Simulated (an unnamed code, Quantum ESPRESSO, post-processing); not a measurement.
# Gate doping of 1T-PbF2, 1 layer, part 4 of 8

Aim: where the induced charge goes and how the bands change when 1T-PbF2, 1 layer is doped by a gate.

Quantum ESPRESSO 7.5; plane-wave DFT, LDA, GBRV ultrasoft pseudopotentials; geometry by the unnamed code with PAW datasets.

So far. Step 3 (Self-consistent run: neutral sheet, no gate): The run needed 15 iterations to bring the estimated error under 1e-07 Ry. Step 6 (Bands along a path: neutral sheet, no gate): Along this path the valence top lies at K and the conduction bottom at Γ.

## Step 7: Ground state: charge -0.0262 e against a gate

gate = .true. adds a charged plate at zgate that balances tot_charge; a barrier (block_1 to block_2, block_height) keeps the electrons off it, and dipfield leaves the far side free of field. Negative tot_charge adds electrons. The total energies that the log prints beside a gate are not used here.

g1.in

```
&control
  prefix = 'g1'
  outdir = './out'
  pseudo_dir = './pseudo'
  calculation = 'scf'
  tprnfor = .true.
  tefield = .true.
  dipfield = .true.
  gate = .true.
/
&system
  ibrav = 0
  nat = 3
  ntyp = 2
  ecutwfc = 40
  ecutrho = 200
  occupations = 'smearing'
  smearing = 'fd'
  degauss = 0.004
  edir = 3
  emaxpos = 0.226121
  eopreg = 0.01
  eamp = 0.0
  zgate = 0.238121
  block = .true.
  block_1 = 0.15601
  block_2 = 0.320232
  block_height = 2.0
  tot_charge = -0.0262
  nbnd = 20
/
&electrons
  conv_thr = 1e-07
  mixing_beta = 0.4
  electron_maxstep = 120
  mixing_mode = 'local-TF'
  startingpot = 'file'
/
ATOMIC_SPECIES
  F   18.9984  f_lda_v1.4.uspp.F.UPF
  Pb  207.2000  pb_lda_v1.uspp.F.UPF
CELL_PARAMETERS angstrom
  3.98472797016254 -0.00000000000000 -0.00000000000000
  -1.99236398508127 3.45087564933116 -0.00000000000000
  -0.00000000000000 -0.00000000000000 24.35734462590000
ATOMIC_POSITIONS crystal
  F   0.666666666667 0.333333333333 0.459105251965
  Pb  0.000000000000 0.000000000000 0.500000074773
  F   0.333333333333 0.666666666667 0.540894673262
K_POINTS automatic
  12 12 1 0 0 0
```

Launch:

```console
$ cp -r out/g0.save out/g1.save
$ OMP_NUM_THREADS=1 mpirun -n 4 pw.x -nk 4 -in g1.in > g1.out
```

The program printed:

```text
[banner, memory and clock lines left out]
Program PWSCF v.7.5 starts
[citation notice left out]

[...]
Message from routine setup:
[...]
bravais-lattice index     =            0
     lattice parameter (alat)  =       7.5300  a.u.
     unit-cell volume          =    2260.2399 (a.u.)^3
     number of atoms/cell      =            3
     number of atomic types    =            2
     number of electrons       =        28.03
     number of Kohn-Sham states=           20
     kinetic-energy cutoff     =      40.0000  Ry
     charge density cutoff     =     200.0000  Ry
     scf convergence threshold =      1.0E-07
     mixing beta               =       0.4000
     number of iterations used =            8  local-TF  mixing
     Exchange-correlation= SLA  PZ   NOGX NOGC
                           (   1   1   0   0   0   0   0)

[...]
PseudoPot. # 1 for F  read from file:
     ./pseudo/f_lda_v1.4.uspp.F.UPF
     Pseudo is Ultrasoft, Zval =  7.0
     Generated by new atomic code, or converted to UPF format
     Using radial grid of  799 points,  4 beta functions with:
                l(1) =   0
                l(2) =   0
                l(3) =   1
                l(4) =   1
     Q(r) pseudized with  8 coefficients,  rinner =    0.950   0.950   0.950

     PseudoPot. # 2 for Pb read from file:
     ./pseudo/pb_lda_v1.uspp.F.UPF
     Pseudo is Ultrasoft + core correction, Zval = 14.0
     Generated by new atomic code, or converted to UPF format
     Using radial grid of  899 points,  6 beta functions with:
                l(1) =   0
                l(2) =   0
                l(3) =   1
                l(4) =   1
                l(5) =   2
                l(6) =   2
     Q(r) pseudized with  6 coefficients,  rinner =    1.000   1.000   1.000
                                                       1.000   1.000

     atomic species   valence    mass     pseudopotential
     F                 7.00    18.99840     F ( 1.00)
     Pb               14.00   207.20000     Pb( 1.00)

      6 Sym. Ops. (no inversion) found

                                    s                        frac. trans.

      isym =  1     identity

 cryst.   s( 1) = (     1          0          0      )
                  (     0          1          0      )
                  (     0          0          1      )

 cart.    s( 1) = (  1.0000000  0.0000000  0.0000000 )
                  (  0.0000000  1.0000000  0.0000000 )
                  (  0.0000000  0.0000000  1.0000000 )

      isym =  2     120 deg rotation - cryst. axis [0,0,1]

 cryst.   s( 2) = (     0          1          0      )
                  (    -1         -1          0      )
                  (     0          0          1      )

 cart.    s( 2) = ( -0.5000000 -0.8660254  0.0000000 )
                  (  0.8660254 -0.5000000  0.0000000 )
                  (  0.0000000  0.0000000  1.0000000 )

      isym =  3     120 deg rotation - cryst. axis [0,0,-1]

 cryst.   s( 3) = (    -1         -1          0      )
                  (     1          0          0      )
                  (     0          0          1      )

 cart.    s( 3) = ( -0.5000000  0.8660254  0.0000000 )
                  ( -0.8660254 -0.5000000  0.0000000 )
                  (  0.0000000  0.0000000  1.0000000 )

      isym =  4     inv. 180 deg rotation - cart. axis [1,0,0]

 cryst.   s( 4) = (    -1          0          0      )
                  (     1          1          0      )
                  (     0          0          1      )

 cart.    s( 4) = ( -1.0000000  0.0000000  0.0000000 )
                  (  0.0000000  1.0000000  0.0000000 )
                  (  0.0000000  0.0000000  1.0000000 )

      isym =  5     inv. 180 deg rotation - cryst. axis [0,1,0]

 cryst.   s( 5) = (     1          1          0      )
                  (     0         -1          0      )
                  (     0          0          1      )

 cart.    s( 5) = (  0.5000000  0.8660254  0.0000000 )
                  (  0.8660254 -0.5000000  0.0000000 )
                  (  0.0000000  0.0000000  1.0000000 )

      isym =  6     inv. 180 deg rotation - cryst. axis [1,1,0]

 cryst.   s( 6) = (     0         -1          0      )
                  (    -1          0          0      )
                  (     0          0          1      )

 cart.    s( 6) = (  0.5000000 -0.8660254  0.0000000 )
                  ( -0.8660254 -0.5000000  0.0000000 )
                  (  0.0000000  0.0000000  1.0000000 )

[...]
number of k points=    19  Fermi-Dirac smearing, width (Ry)=  0.0040
[...]
Dense  grid:   107727 G-vectors     FFT dimensions: (  36,  36, 216)

     Smooth grid:    77213 G-vectors     FFT dimensions: (  32,  32, 192)

     Adding charged plate to compensate the charge of the system - add_gatefield
     see PRB 89, 245406 (2014), works only for 2D systems perpendicular to z
                                i.e. 3rd lattice vector is (0,0,c)

        prefactor of the potential in [Ha a.u.]:    -0.003352
               position of the gate within cell:     0.23812
         ion-gate + gate-gate contribution to the total energy:    -1.661750
                         gate-gate contribution:     0.000674

        Adding potential to prevent charge spilling into region of the gate
        Potential is linearly increased and decreased within the first/last eopreg of block_size
[...]
Dipole               -0.2302 Ry au,         -0.5850 Debye
[...]
total energy              =    -262.72871136 Ry
     estimated scf accuracy    <       0.00003427 Ry

     iteration #  6     ecut=    40.00 Ry     beta= 0.40
[...]
[...]
------------------
[...]
negative rho (up, down):  1.953E-02 0.000E+00

[...]
Dipole               -0.2266 Ry au,         -0.5759 Debye
[...]
total energy              =    -262.72871162 Ry
     estimated scf accuracy    <       0.00001637 Ry

[...]
iteration # 11     ecut=    40.00 Ry     beta= 0.40
[...]
[...]
------------------
[...]
negative rho (up, down):  1.839E-02 0.000E+00

[...]
Dipole               -0.2522 Ry au,         -0.6409 Debye
[...]
total energy              =    -262.72868493 Ry
     estimated scf accuracy    <       0.00000067 Ry

     iteration # 12     ecut=    40.00 Ry     beta= 0.40
[...]
[...]
------------------
[...]
negative rho (up, down):  1.835E-02 0.000E+00

[...]
Dipole               -0.2528 Ry au,         -0.6425 Debye
[...]
total energy              =    -262.72868483 Ry
     estimated scf accuracy    <       0.00000018 Ry

     iteration # 13     ecut=    40.00 Ry     beta= 0.40
[...]
[...]
------------------
[...]
negative rho (up, down):  1.830E-02 0.000E+00

[...]
Dipole               -0.2527 Ry au,         -0.6423 Debye
[...]
total energy              =    -262.72868483 Ry
     estimated scf accuracy    <       0.00000010 Ry

     iteration # 14     ecut=    40.00 Ry     beta= 0.40
[...]
[...]
------------------
[...]
negative rho (up, down):  1.827E-02 0.000E+00

[...]
Dipole               -0.2529 Ry au,         -0.6429 Debye
[...]
End of self-consistent calculation

          k = 0.0000 0.0000 0.0000 (  9699 PWs)   bands (ev):

   -25.8121 -25.4405 -20.0099 -19.9794 -19.9794 -19.9346 -19.9346 -11.0472
    -7.6760  -7.6760  -7.4860  -7.4860  -7.1616  -6.7148  -1.9931   1.6510
     2.0119   2.0119   2.0246   2.4894

     occupation numbers
     1.0000   1.0000   1.0000   1.0000   1.0000   1.0000   1.0000   1.0000
     1.0000   1.0000   1.0000   1.0000   1.0000   1.0000   0.6178   0.0000
     0.0000   0.0000   0.0000   0.0000

          k = 0.0000 0.0962 0.0000 (  9695 PWs)   bands (ev):

   -25.8014 -25.4488 -20.0088 -19.9780 -19.9657 -19.9334 -19.9303 -11.1069
    -7.7749  -7.7736  -7.4680  -7.4210  -7.1252  -6.6298  -1.8922   1.4224
     1.9115   2.0482   2.2065   2.6248

     occupation numbers
     1.0000   1.0000   1.0000   1.0000   1.0000   1.0000   1.0000   1.0000
     1.0000   1.0000   1.0000   1.0000   1.0000   1.0000   0.2019   0.0000
     0.0000   0.0000   0.0000   0.0000

[...]
the Fermi energy is    -1.9670 ev

!    total energy              =    -262.72868481 Ry
     estimated scf accuracy    <       0.00000003 Ry
     smearing contrib. (-TS)   =      -0.00022421 Ry
     internal energy E=F+TS    =    -262.72846060 Ry

     The total energy is F=E-TS. E is the sum of the following terms:
     one-electron contribution =   -1277.74858610 Ry
     hartree contribution      =     648.04537447 Ry
     xc contribution           =     -81.30786372 Ry
     ewald contribution        =     449.94400905 Ry
     electric field correction =       0.00035569 Ry
     gate field correction     =      -1.66175000 Ry

     convergence has been achieved in  14 iterations

     negative rho (up, down):  1.827E-02 0.000E+00

     Forces acting on atoms (cartesian axes, Ry/au):

     atom    1 type  1   force =     0.00000000    0.00000000    0.01301957
     atom    2 type  2   force =     0.00000000   -0.00000000    0.00433742
     atom    3 type  1   force =     0.00000000    0.00000000   -0.01735699
     The non-local contrib.  to forces
     atom    1 type  1   force =     0.00000000    0.00000000    0.35883239
     atom    2 type  2   force =     0.00000000    0.00000000    0.00819598
     atom    3 type  1   force =     0.00000000   -0.00000000   -0.39948853
     The ionic contribution  to forces
     atom    1 type  1   force =    -0.00000000    0.00000000  -24.29286160
     atom    2 type  2   force =     0.00000000   -0.00000000    0.00005148
     atom    3 type  1   force =     0.00000000   -0.00000000   24.29281012
     The local contribution  to forces
     atom    1 type  1   force =    -0.00000000    0.00000000   23.90094018
     atom    2 type  2   force =     0.00000000    0.00000000   -0.08614288
     atom    3 type  1   force =     0.00000000   -0.00000000  -23.94857829
     The core correction contribution to forces
     atom    1 type  1   force =     0.00000000    0.00000000    0.00000000
     atom    2 type  2   force =     0.00000000    0.00000000   -0.00106008
     atom    3 type  1   force =     0.00000000    0.00000000    0.00000000
     The Hubbard contrib.    to forces
     atom    1 type  1   force =     0.00000000    0.00000000    0.00000000
     atom    2 type  2   force =     0.00000000    0.00000000    0.00000000
     atom    3 type  1   force =     0.00000000    0.00000000    0.00000000
     The SCF correction term to forces
     atom    1 type  1   force =     0.00000000    0.00000000    0.00006130
     atom    2 type  2   force =     0.00000002   -0.00000001   -0.00095501
     atom    3 type  1   force =    -0.00000000    0.00000000   -0.00047025

     Gate contribution to forces:
     atom    1 type  1   force =     0.00000000    0.00000000    0.02619040
     atom    2 type  2   force =     0.00000000    0.00000000    0.04470345
     atom    3 type  1   force =     0.00000000    0.00000000    0.01851307

     Total force =     0.022127     Total SCF correction =     0.001066

[...]
```

Hardware: 4 MPI ranks of Arm Neoverse V2, shared host.

Numbers from this step:

* Fermi energy: -1.967 eV

The run needed 14 iterations to bring the estimated error under 1e-07 Ry.

## Step 8: Valence density

g1.rho.in

```
&inputpp
  prefix = 'g1'
  outdir = './out'
  filplot = 'g1.rho.dat'
  plot_num = 0
/
```

Launch:

```console
$ OMP_NUM_THREADS=1 mpirun -n 4 pp.x -in g1.rho.in > g1.rho.out
```

Hardware: 4 MPI ranks.

Numbers from this step:

```
electrons by integration : 28.03 e
```

The density integrates to 28.026 electrons, as the 28.03 of the input ask.

## Step 9: Potential by pp.x

The potential should show the barrier, the kink at the plate, the step of the dipole correction and a flat far side.

g1.pot.in

```
&inputpp
  prefix = 'g1'
  outdir = './out'
  filplot = 'g1.pot.dat'
  plot_num = 11
/
```

Launch:

```console
$ OMP_NUM_THREADS=1 mpirun -n 4 pp.x -in g1.pot.in > g1.pot.out
```

The program printed:

```text
[banner, memory and clock lines left out]
Program POST-PROC v.7.5 starts
[citation notice left out]

[...]
./out/g1.save/

[...]
negative rho (up, down):  1.827E-02 0.000E+00

     Adding external electric field

     Computed dipole along edir(3) :
        Dipole               -0.2529 Ry au,         -0.6429 Debye
        Dipole field         -0.0014 Ry au,

        Potential amp.        0.1282 Ry
        Total length         45.5684 bohr

     Calling punch_plot, plot_num =  11

     Adding external electric field

     Computed dipole along edir(3) :
        Dipole               -0.2529 Ry au,         -0.6429 Debye
        Dipole field         -0.0014 Ry au,

        Potential amp.        0.1282 Ry
        Total length         45.5684 bohr

     Writing data to file  g1.pot.dat
     Message from routine chdens:
     namelist plot not found or invalid, exiting
```

Electrostatic potential energy of an electron, with the sawtooth; zero at the Fermi level. Potential energy, planar mean against z:

```csv
z (Å),"potential energy, planar mean (eV)"
0.0,4.10
0.5,4.10
1.0,4.10
1.5,4.10
2.0,4.10
2.5,4.10
3.0,4.10
3.5,4.10
4.0,25.6
4.5,31.3
5.0,31.3
5.5,31.2
6.0,29.6
6.5,29.8
7.0,30.0
7.5,30.1
8.0,3.09
8.5,3.27
9.0,3.43
9.5,3.57
10.0,3.56
10.5,2.63
11.0,-3.02
11.5,-7.60
12.0,-11.7
12.5,-10.5
13.0,-6.64
13.5,-0.842
14.0,3.35
14.5,3.97
15.0,4.07
15.5,4.09
16.0,4.10
16.5,4.10
17.0,4.10
17.5,4.10
18.0,4.10
18.5,4.10
19.0,4.10
19.5,4.10
20.0,4.10
20.5,4.10
21.0,4.10
21.5,4.10
22.0,4.10
22.5,4.10
23.0,4.10
23.5,4.10
24.0,4.10
```

## Step 10: Induced charge

The planar mean oscillates, so the rows of the table below give means over windows of 1 Å about each position, cut where the curve ends. Its maxima inside the range that stand out by 2 % of the span (Å: e/Å³): 10.7: 0.00114, 11.2: 0.00119, 13.4: 3.3e-4. Its minima: 10.9: 0.00101, 12.2: -3.1e-4.

Planar mean against z; means over each step:

z (Å), planar mean (e/Å³) and a bar from the least value:
```
        6    0.00000 ##
        7    0.00000 ##
        8    0.00001 ##
        9    0.00009 ####
       10    0.00060 ##################
       11    0.00106 ##############################
       12   -0.00006 
       13    0.00003 ##
       14    0.00013 #####
       15    0.00004 ##
       16    0.00001 ##
       17    0.00000 ##
       18    0.00000 ##
       19    0.00000 ##
```

The running integral, electrons below z by z:

```csv
z (Å),"running integral, electrons below z (e/Å²)"
7.0,-1.7e-7
7.5,-6.7e-7
8.0,-4.2e-7
8.5,6.2e-6
9.0,3.2e-5
9.5,1.1e-4
10.0,3.2e-4
10.5,7.6e-4
11.0,0.00131
11.5,0.00179
12.0,0.00181
12.5,0.00170
13.0,0.00165
13.5,0.00175
14.0,0.00183
14.5,0.00186
15.0,0.00189
15.5,0.00190
16.0,0.00190
16.5,0.00190
17.0,0.00190
17.5,0.00191
18.0,0.00191
18.5,0.00191
19.0,0.00191
19.5,0.00191
20.0,0.00191
20.5,0.00191
21.0,0.00191
21.5,0.00191
22.0,0.00191
22.5,0.00191
23.0,0.00191
23.5,0.00191
24.0,0.00191
```

(Part 4 of 8 ends here.)

[Logs are printed without paths, hosts, clocks, repeated set-up lines and the standing remarks that a program may print on its own settings, such as how far it seeks lower states.]

[Hosts, paths, dates, database ids (printed as entryN), source tags and the programs' standing remarks are cut or masked in the printed files.]

[Maps of the electrostatic potential energy from the unnamed code leave out the sawtooth potential of an applied field or a dipole correction, so their vacuum need not be flat; planar profiles and work functions include it.]
